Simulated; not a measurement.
## Screened interactions in OsCl2 (1T sheet)

Wanted: the parameters of a Hubbard-Kanamori model for OsCl2 (1T sheet).

Method: non-magnetic LDA, then constrained RPA, plane waves, PAW.

### Step 1. Set-up

The cell holds 3 atoms: 1 Os and 2 Cl. Cell: a = 3.581 Å, b = 3.581 Å, c = 30.112 Å, α = 90.0°, β = 90.0°, γ = 120.0°. Vacuum lies along c.

The structure was relaxed with LDA. The structure was generated from a model, not taken from a measurement. The runs that relaxed it are not among those shown. The program's search for lower electronic states was switched off, so nothing shows that the state found is the lowest. Spin-orbit coupling is left out unless a step names it. The default PAW set here is soft_2. Its files were made with PBE. The Coulomb interaction is cut off across the vacuum.

### Step 2. LDA bands and orbital weights

This step: DFT, LDA, plane waves, PAW.

Input file input.yaml:

```yaml
crystal:
  lattice:
    - [0.0, 2.53196437, 2.53196437]
    - [2.53196437, -2.53196437, 0.0]
    - [17.38503569, 17.38503569, -17.38503569]
  atoms:
    - { symbol: Os, position: [0.0, 0.0, 0.3180797022] }
    - { symbol: Cl, position: [0.3333333333, 0.6666666667, 0.3556984376] }
    - { symbol: Cl, position: [0.6666666667, 0.3333333333, 0.2804609667] }
  periodic: [true, true, false]
kpoints:
  mp_grid: { grid: [6, 6, 1] }
  band_path:
    path:
      - [0.0, 0.0, 0.0]
      - [0.5, 0.0, 0.0]
      - [0.33333333, 0.33333333, 0.0]
      - [0.0, 0.0, 0.0]
    npoints: 10
hamiltonian:
  xc: lda
scf:
  occupations: { method: gaussian, width: 0.08 }
  n_extra_bands: 19
  max_iter: 150
  lower_state_search: "off"
output:
  eigenvalues: true
  forces: true
  stress: true
  fatbands: true
  write_density: true
  write_potential: true
  elf: true
  volumetric_format: npy
```

On the command line:

```console
dft run input.yaml --threads 8 --pin off --max-ram 14745MiB --backend cpu --events-out ev --progress --plain --runs-dir out
```

Numbers of over 12 decimals in the logs are rounded to 6 here.

Output:

```text
scf.n_extra_bands = 19 over 15 filled bands (N_el = 30.0): the run solves 34 bands
Engine: dft, aarch64-unknown-linux-gnu
Pseudopotentials: kind: paw
Pseudopotential: Os, paw, valence charge 16, recommended cutoff 420 eV (normal), Os.paw
Pseudopotential: Cl, paw, valence charge 7, recommended cutoff 420 eV (normal), Cl.paw
Functional definition: SPW92
  exchange = slater_x
  correlation = pw_c
Crystal: 3 atoms, lattice volume = 334.358 Å³
Basis set: ecut = 420 eV, 6455 PW (Γ)
Bands: 34, of which v1, the nominal top of the filled ones, is band 15 counted from 1 (14 counted from 0)
Symmetry: 12 space group operations
Space group: P-3m1 (ITA 164), of the structure as read, at distance tolerance 6.9e-5 Å
k-points: 7 of 36
Non-local potential: Os, projectors of the file, l = 0: 3, l = 1: 2, l = 2: 2, l = 3: 1
Non-local potential: Cl, projectors of the file, l = 0: 2, l = 1: 2, l = 2: 2
PAW form: soft (Blöchl's): semilocal exchange-correlation on the pseudo side does not see the compensation charge
PAW frozen core: Os, regenerated for the run's functional, and the local potential with it (the file was generated under x = pbe(κ = 0.804, μ = 0.219515), c = pbe(β = 0.066725))
PAW frozen core: Cl, regenerated for the run's functional, and the local potential with it (the file was generated under x = pbe(κ = 0.804, μ = 0.219515), c = pbe(β = 0.066725))
PAW one-centre angular grid: Os, 590 points (default); XC on 64 Gauss nodes
PAW one-centre angular grid: Cl, 110 points (default); XC on 64 Gauss nodes
Initial density: superposition of atomic densities (neutral atoms: chi_scale 0, normalization atom), corrected by the library's trained network
Initial wavefunctions: pseudopotential atomic-orbital guess
Functional: x = slater, c = lda
SCF iter   1: F=—  HF=-13206.174325 eV  |F-HF|=—  |Δ(HF+E_count)|=         —  Δρ=5.44e-3  dr2=5.51e-2  ethr=1.77e-3  ⟨swp⟩=11.3  Hψ=1900  notcnv=0  defer=54
preconditioner: auto → none  [insulator: Δε(μ)=1.411 eV  Ē_g=14.472 eV  σ=0.080 eV  W_gap=1.00  n_scr=16 (ndim 8)  ℏωp=9.5 eV  f_vac=0.804  D(μ)=0.00/eV (n_scr^D=0)  ε∞_Penn≈1.4]
SCF iter   2: F=—  HF=-13206.160953 eV  |F-HF|=—  |Δ(HF+E_count)|=   1.34e-2  Δρ=2.19e-3  dr2=6.78e-3  ethr=1.84e-4  ⟨swp⟩=3.1  Hψ=464  notcnv=0  defer=67
SCF iter   3: F=—  HF=-13206.160970 eV  |F-HF|=—  |Δ(HF+E_count)|=   1.72e-5  Δρ=1.03e-3  dr2=2.72e-3  ethr=2.26e-5  ⟨swp⟩=3.1  Hψ=274  notcnv=0  defer=67
SCF iter   4: F=—  HF=-13206.161047 eV  |F-HF|=—  |Δ(HF+E_count)|=   7.73e-5  Δρ=5.39e-4  dr2=1.48e-3  ethr=9.06e-6  ⟨swp⟩=2.9  Hψ=270  notcnv=0  defer=67
SCF iter   5: F=—  HF=-13206.160786 eV  |F-HF|=—  |Δ(HF+E_count)|=   2.61e-4  Δρ=1.08e-4  dr2=3.47e-5  ethr=4.95e-6  ⟨swp⟩=3.0  Hψ=227  notcnv=0  defer=67
SCF iter   6: F=—  HF=-13206.160916 eV  |F-HF|=—  |Δ(HF+E_count)|=   1.30e-4  Δρ=1.51e-5  dr2=4.78e-7  ethr=1.16e-7  ⟨swp⟩=3.3  Hψ=413  notcnv=0  defer=81
SCF iter   7: F=-13206.160917 eV  HF=-13206.160917 eV  |F-HF|=4.42e-8  |Δ(HF+E_count)|=   1.35e-6  Δρ=3.72e-6  dr2=3.54e-8  ethr=3.33e-10  ⟨swp⟩=34.4  Hψ=3193  notcnv=0
SCF 1 converged in 7 iterations: F = -13206.160917 eV  dr2 = 3.54e-8
  greatest PAW one-centre occupation: 1.000 electrons in one spin orbital (limit 2), on the Os atom at site 0 (counted from 0), in its partial waves of l = 0
NSCF: frozen V_eff on 31 k-points
WARN: The output density's exchange-correlation potential varies sharply where the density is thin. Do not read a vacuum level from v_tot or v_xc, or from such a field of the output density. On a cell that repeats whose density bears no net charge and no dipole along the vacuum's axis use v_es (v_loc + v_h of the components); under efield.dipole_correction with no amplitude use v_es + v_field, which holds any externa [...]
SCF converged after 7 iterations
Free energy (F): -13206.160917 eV
Harris-Foulkes:  -13206.160917 eV  (|F-HF|=4.42e-8)
Internal energy: -13206.160917 eV  (E = F + TS)
E sigma→0 (E₀):  -13206.160917 eV
Fermi energy:    -3.941046 eV
--- Per-component energies (eV) ---
  E_band       = -730.532161
  E_kinetic    = 894.432395
  E_local      = -49222.040538  (includes V_loc(G=0)·N_el)
  E_nonlocal   = 65.737548
  E_hartree    = 24136.193163
  E_xc         = -477.197805
  E_vxc        = -527.197499  (∫ρ·V_xc dr)
  E_paw        = -9999.246049  (= ΣΔE_a)
  E_vpaw       = -213.849902  (= ΣTr[D̂ρ^β])
  E_aug_tail   = 0.000125  (compensation charges beyond the density's cutoff)
  E_ewald      = 21395.216526
  E_core_change = 0.743717  (= ΣΔE_core)
  E_smearing   = -0.000000  (= −TS)
  E_closure    = 0.000000  (closes the sum)
  Σ components = -13206.160917   (vs F -13206.160917, Δ=0.00e0)
--- Forces (eV/Å), atoms counted from 1 ---
  atom   1  Os    -0.00000000     0.00000000     0.00000000
  atom   2  Cl     0.00001392     0.00001392    -0.00001392
  atom   3  Cl    -0.00001392    -0.00001392     0.00001392
  max |Σ_I F_I| component: 4.04e-18 eV/Å
--- 2D stress c σ (N/m, compression-positive) ---
        0.001933      -0.000967       0.000967
       -0.000967       0.001933       0.000967
        0.000967       0.000967       0.001933
  P = ½ c Tr σ = 0.0029 N/m
--- Band table (eV; the first three rows and the last of 7) ---
  k-point 0: bands = [... 11 lower, -8.9081, -6.4293, -6.4293, -4.9340, -2.2737, -2.2737, -1.4780 (-1.4780°), -0.5521 (-0.5525°), ... 15 higher]
  k-point 1: bands = [... 11 lower, -8.6923, -6.1949, -5.8229, -4.6907, -3.1914, -2.5767, -0.7346 (-0.7346°), -0.0469 (-0.0483°), ... 15 higher]
  k-point 2: bands = [... 11 lower, -8.9296, -6.1613, -5.3190, -4.9359, -3.0963, -2.5992, -0.2080 (-0.2080°), 0.8232 (0.8231°), ... 15 higher]
  k-point 6: bands = [... 11 lower, -9.9659, -5.9559, -5.0435, -5.0435, -2.8518, -2.8518, 1.1639, 2.3890, ... 15 higher]
  ° read free of the cell's end (the report's vacuum.weakly_bound_levels)
  °? not known for the slab's own: over its row's bound_up_to_ev there, or no deeper under its free states than its continued_xc_part_ev in size
```

The job ended after 3.6 s (8 threads of Arm Neoverse V2, shared host; peak memory 0.71 GiB).

In the SCF lines HF is the Harris–Foulkes energy and dr2 the Hartree energy of the density residual, in eV; the loop may stop once dr2 is under the threshold and the program's other checks hold. Hψ counts applications of the Hamiltonian.

This step gave:

```yaml
filled_bands: 15
gap: 1.283 eV
valence_top_at: k = (0.200, 0.000, 0.000)
conduction_bottom_at: k = (0.250, 0.000, 0.000)
least_direct_gap: 1.313 eV
```

The gap is indirect, with the least direct gap 0.03 eV higher.

Electronic bands along the path, in eV, zero at the Fermi level:

| point | band 12 | band 13 | band 14 | band 15 | band 16 | band 17 | band 18 | band 19 |
| --- | --- | --- | --- | --- | --- | --- | --- | --- |
| Γ | -4.97 | -2.49 | -2.49 | -0.99 | 1.67 | 1.67 | 2.46 | 3.39 |
| halfway | -4.73 | -2.22 | -1.52 | -0.75 | 0.56 | 1.25 | 3.83 | 4.12 |
| M | -5.45 | -2.24 | -1.50 | -1.41 | 1.59 | 1.61 | 4.09 | 4.25 |
| halfway | -5.59 | -1.93 | -1.38 | -1.33 | 1.19 | 1.42 | 4.52 | 5.19 |
| K | -6.02 | -2.01 | -1.10 | -1.10 | 1.09 | 1.09 | 5.11 | 6.33 |
| halfway | -4.74 | -1.89 | -1.53 | -0.91 | 0.79 | 0.82 | 4.42 | 4.53 |
| Γ | -4.97 | -2.49 | -2.49 | -0.99 | 1.67 | 1.67 | 2.46 | 3.39 |

Of the projections kept (Os 5d, Cl 3p), the largest for each band there; the rest of the weight can lie on other orbitals:

| point | band 12 | band 13 | band 14 | band 15 | band 16 | band 17 | band 18 | band 19 |
| --- | --- | --- | --- | --- | --- | --- | --- | --- |
| Γ | Cl 3p 0.99 | Os 5d 0.97 | Os 5d 0.97 | Os 5d 0.68 | Os 5d 0.55 | Os 5d 0.55 | Cl 3p 0.09 | - |
| M | Cl 3p 0.99 | Os 5d 0.76 | Os 5d 0.94 | Os 5d 0.99 | Os 5d 0.67 | Os 5d 0.59 | Cl 3p 0.18 | - |
| K | Cl 3p 0.98 | Os 5d 0.97 | Os 5d 0.82 | Os 5d 0.82 | Os 5d 0.63 | Os 5d 0.63 | Cl 3p 0.21 | - |
| Γ | Cl 3p 0.99 | Os 5d 0.97 | Os 5d 0.97 | Os 5d 0.68 | Os 5d 0.55 | Os 5d 0.55 | Cl 3p 0.09 | - |

Valence density in the ca plane at fractional y = 0.333, with atoms of Cl within 0.2 Å of it. It is the smooth field of the valence electrons, not physical close to the nuclei.

Values in e/Å³, 5 rows by 16 columns, each cell a mean:
```
0.0 0.0 0.0 0.0 0.0 0.0 0.2 1.1 0.5 0.2 0.1 0.0 0.0 0.0 0.0 0.0
0.0 0.0 0.0 0.0 0.0 0.0 0.6 1.2 0.8 0.1 0.0 0.0 0.0 0.0 0.0 0.0
0.0 0.0 0.0 0.0 0.0 0.0 0.3 1.2 0.5 0.1 0.0 0.0 0.0 0.0 0.0 0.0
0.0 0.0 0.0 0.0 0.0 0.0 0.0 0.2 0.5 0.5 0.2 0.0 0.0 0.0 0.0 0.0
0.0 0.0 0.0 0.0 0.0 0.0 0.0 0.2 0.5 0.5 0.2 0.0 0.0 0.0 0.0 0.0
```
Columns run along c (16.0 Å, from fractional 0.03 to 0.56 of the cell), rows up along a (3.6 Å). Atoms in or near the plane, at fractional coordinates: Cl at (0.28, 0.67).

Electrostatic potential energy in the ca plane at fractional y = 0.333, with atoms of Cl within 0.2 Å of it. With pseudopotentials it is smooth inside the atoms' cores, unlike the true potential.

Ten even steps from '0' (-28 eV) to '9' (0 eV), each cell a mean:
```
99999999999999999986446788899999999999999999
99999999999999999960002789999999999999999999
99999999999999999830000589999999999999999999
99999999999999999840000689999999999999999999
99999999999999999973114788999999999999999999
99999999999999999998777777889999999999999999
99999999999999999999987556778999999999999999
99999999999999999999986545678999999999999999
99999999999999999999887667788999999999999999
```
Columns run along c (16.0 Å, from fractional 0.03 to 0.56 of the cell; values clipped at the 3rd and 97th percentile), rows up along a (3.6 Å). Atoms in or near the plane, at fractional coordinates: Cl at (0.28, 0.67).

### Step 3. Constrained RPA: Os eg, bands c1 to c2, 6×6×1 mesh, medium accuracy

Constrained RPA screens the interaction with every transition except those inside the target bands, which a later many-body model would treat itself.

This step: constrained RPA on LDA, plane waves, PAW.

input.yaml, the sections that differ from step 2:

```yaml
kpoints:
  mp_grid: { grid: [6, 6, 1] }
output:
  crpa:
    kmesh: [6, 6, 1]
    target_bands: [c1, c2]
    projections: [{ species: Os, l: d, shell: 5, orbitals: [dz2, dx2-y2] }]
  local_orbitals:
    kmesh: [12, 12, 1]
    orbitals: [{ species: Os, l: d, shell: 5, orbitals: [dz2, dx2-y2] }]
    window: { bands: [c1, c2] }
    seedname: lo
# crystal, hamiltonian, scf: as in step 2
```

Output:

```text
[...]
Crystal: 3 atoms, lattice volume = 334.358 Å³
Basis set: ecut = 420 eV, 6455 PW (Γ)
Bands: 34, of which v1, the nominal top of the filled ones, is band 15 counted from 1 (14 counted from 0)
Symmetry: 12 space group operations
[...]
k-points: 7 of 36
[...]
SCF iter   1: F=—  HF=-13206.174442 eV  |F-HF|=—  |Δ(HF+E_count)|=         —  Δρ=5.44e-3  dr2=5.51e-2  ethr=1.77e-3  ⟨swp⟩=11.3  Hψ=1900  notcnv=0  defer=54
[...]
SCF iter   7: F=-13206.160917 eV  HF=-13206.160917 eV  |F-HF|=4.37e-8  |Δ(HF+E_count)|=   1.37e-6  Δρ=3.56e-6  dr2=3.22e-8  ethr=3.33e-10  ⟨swp⟩=23.3  Hψ=2238  notcnv=0
SCF 1 converged in 7 iterations: F = -13206.160917 eV  dr2 = 3.22e-8
[...]
NSCF: frozen V_eff on 22 k-points
[...]
cRPA screening: q 1/36
cRPA screening: q 2/36
cRPA screening: q 8/36 (q-point 3)
cRPA screening: q 14/36 (q-point 4)
cRPA screening: q 17/36 (q-point 8)
cRPA screening: q 23/36 (q-point 9)
cRPA screening: q 35/36 (q-point 15)
SCF converged after 7 iterations
Free energy (F): -13206.160917 eV
[...]
Internal energy: -13206.160917 eV  (E = F + TS)
E sigma→0 (E₀):  -13206.160917 eV
Fermi energy:    -3.941042 eV
[...]
--- Band table (eV; the first three rows and the last of 7) ---
  k-point 0: bands = [... 11 lower, -8.9081, -6.4293, -6.4293, -4.9340, -2.2737, -2.2737, -1.4780 (-1.4780°), -0.5521 (-0.5525°), ... 15 higher]
  k-point 1: bands = [... 11 lower, -8.6923, -6.1949, -5.8229, -4.6906, -3.1914, -2.5767, -0.7345 (-0.7346°), -0.0469 (-0.0482°), ... 15 higher]
  k-point 2: bands = [... 11 lower, -8.9296, -6.1613, -5.3190, -4.9359, -3.0963, -2.5992, -0.2080 (-0.2080°), 0.8232 (0.8232°), ... 15 higher]
  k-point 6: bands = [... 11 lower, -9.9659, -5.9559, -5.0435, -5.0435, -2.8518, -2.8518, 1.1639, 2.3890, ... 15 higher]
  ° read free of the cell's end (the report's vacuum.weakly_bound_levels)
[...]
--- cRPA (band scheme, projected local orbitals): target bands 16..17 (1-based), 2 Wannier function(s), 6×6×1 mesh, 34 bands' worth read of 39 solved, ecut_chi 136.0 eV, v(q+G=0) probe_charge, pair densities all_electron ---
  χ-basis size per q: N_G = 1182..1236
  window electrons = 0.0000, filled by tetrahedron_uncorrected; constrained ε̄⁻¹(q = 0, 0) head = 0.601037; min gauge Gram eig = 0.4790
  Kanamori averages over each shell's own Wannier functions (sites counted from 0, functions from 1):
    Site 0, 5D, 2 of 5 d orbitals (Wannier functions 1, 2; wannier90's mr 1, 4):
      screened: U = 2.4110 eV, U' = 1.9273 eV, J = 0.2419 eV
      screened, to within: U = 5.3e-3 eV, U' = 5.3e-3 eV, J = 5.3e-4 eV
      bare: V = 9.0105 eV, V' = 8.1948 eV, J = 0.4078 eV
  Hermiticity witness max|P − P†| over intra, direct and exchange elements: 1.51e-14 eV (screened), 2.75e-17 eV (bare)
  Reality witness max|Im| over intra, direct and exchange elements: 6.11e-17 eV (screened), 3.17e-17 eV (bare)
```

Wall time 32 s (8 threads); peak memory 2.6 GiB.

Numbers from this step:

```yaml
u: 2.411 eV
u_prime_inter_orbital: 1.927 eV
j: 0.2419 eV
bare_v: 9.010 eV
bare_j: 0.4078 eV
stated_bound_on_u: 0.005257 eV
u_over_bare_v: 0.2676
electrons_in_the_window: 0
head_of_the_constrained_inverse_dielectric_matrix: 0.6010
least_eigenvalue_of_the_projection_s_overlap: 0.4790
target_functions: 2
bands_in_the_sums: 34
r_m_s_miss_of_the_model_bands: 0.001183 eV
width_of_the_target_bands: 1.106 eV
weight_of_the_projected_orbitals_in_the_window: 0.5984
```

On the Os eg shell, screening brings the on-site interaction from 9.0 eV down to U = 2.41 eV.

Kanamori averages over each shell's functions. Crpa shells, by row:

| site | element | shell | orbitals | U (eV) | U' (eV) | J (eV) | bare V (eV) | bare V' (eV) | bare J (eV) | bound on U (eV) |
| --- | --- | --- | --- | --- | --- | --- | --- | --- | --- | --- |
| 1 | Os | 5D | 2 | 2.411 | 1.927 | 0.2419 | 9.01 | 8.195 | 0.4078 | 0.005257 |

Density-density elements U_iijj, eV. U matrix, by row:

| orbital | Os1 dz2 | Os1 dx2-y2 |
| --- | --- | --- |
| Os1 dz2 | 2.411 | 1.927 |
| Os1 dx2-y2 | 1.927 | 2.411 |

Exchange elements U_ijji, eV. J matrix, by row:

| orbital | Os1 dz2 | Os1 dx2-y2 |
| --- | --- | --- |
| Os1 dz2 | - | 0.242 |
| Os1 dx2-y2 | 0.242 | - |

Projected local orbitals of the target window. The electronic bands at the labelled points (eV, zero at the Fermi level; # counts the bands kept):

| point | #1 | #2 |
| --- | --- | --- |
| Γ | 1.67 | 1.67 |
| halfway | 0.56 | 1.25 |
| M | 1.59 | 1.61 |
| halfway | 1.19 | 1.42 |
| K | 1.09 | 1.09 |
| halfway | 0.79 | 0.82 |
| Γ | 1.67 | 1.67 |

The same for Kohn-Sham, solved directly:

| point | #1 | #2 |
| --- | --- | --- |
| Γ | 1.67 | 1.67 |
| M | 1.59 | 1.61 |
| K | 1.09 | 1.09 |
| Γ | 1.67 | 1.67 |

The first set of electronic bands as a text plot (rows in eV):

```
    1.6 |***                                                    *
    1.6 |                 *****                              ***
    1.6 |                      *
    1.5 | ****          ****   ***
    1.5 |                         *                        *****
    1.4 |     **                ** *
    1.4 |             **            *
    1.3 |       **                           **
    1.3 |         ****            *  *
    1.2 |               **            **   **  ***       **
    1.2 |   **                     *
    1.1 |                               *
    1.1 |                           *    **                **
    1.0 |                            ****         **
    1.0 |                                  **
    1.0 |             **                              ***
    0.9 |                                    **
    0.9 |                                      ***
    0.8 |     **                                  ****
    0.8 |                                                **
    0.7 |
    0.7 |           **                                ***
    0.6 |       **
    0.6 |         **
         Γ                   M           K                      Γ
```

Onsite levels, by row:

| orbital | level less Fermi level (eV) |
| --- | --- |
| Os1 dz2 | 1.133 |
| Os1 dx2-y2 | 1.133 |

Largest distinct elements between sites. Hoppings, by row:

| from | to | cell | distance (Å) | t (eV) |
| --- | --- | --- | --- | --- |
| Os1 dx2-y2 | Os1 dx2-y2 | 0 2 0 | 7.161 | 0.149 |
| Os1 dz2 | Os1 dz2 | 2 2 0 | 7.161 | 0.1139 |
| Os1 dx2-y2 | Os1 dz2 | 2 0 0 | 7.161 | 0.0609 |
| Os1 dx2-y2 | Os1 dx2-y2 | 2 0 0 | 7.161 | 0.0436 |
| Os1 dz2 | Os1 dz2 | 0 1 0 | 3.581 | -0.0358 |
| Os1 dz2 | Os1 dz2 | 2 1 0 | 6.202 | 0.0312 |
| Os1 dx2-y2 | Os1 dx2-y2 | 1 1 0 | 3.581 | -0.0299 |
| Os1 dx2-y2 | Os1 dx2-y2 | 1 -1 0 | 6.202 | 0.0267 |
| Os1 dz2 | Os1 dz2 | -1 0 0 | 3.581 | -0.0182 |
| Os1 dz2 | Os1 dz2 | 1 2 0 | 6.202 | 0.0177 |
| Os1 dx2-y2 | Os1 dx2-y2 | -2 -1 0 | 6.202 | 0.0131 |
| Os1 dx2-y2 | Os1 dx2-y2 | 0 -1 0 | 3.581 | -0.0124 |

[end of part 1 of 3]

[Paths, hosts, dates, memory and timing lines, banners, echoed tables and standing remarks are left out of the program output.]

[Logs are printed without paths, hosts, clocks, repeated set-up lines and the standing remarks that a program may print on its own settings, such as how far it seeks lower states.]

[Runs of the session that timed out or met a known fault of the program may be left out.]

[Hosts, paths, dates, database ids (printed as entryN), source tags and the programs' standing remarks are cut or masked in the printed files.]
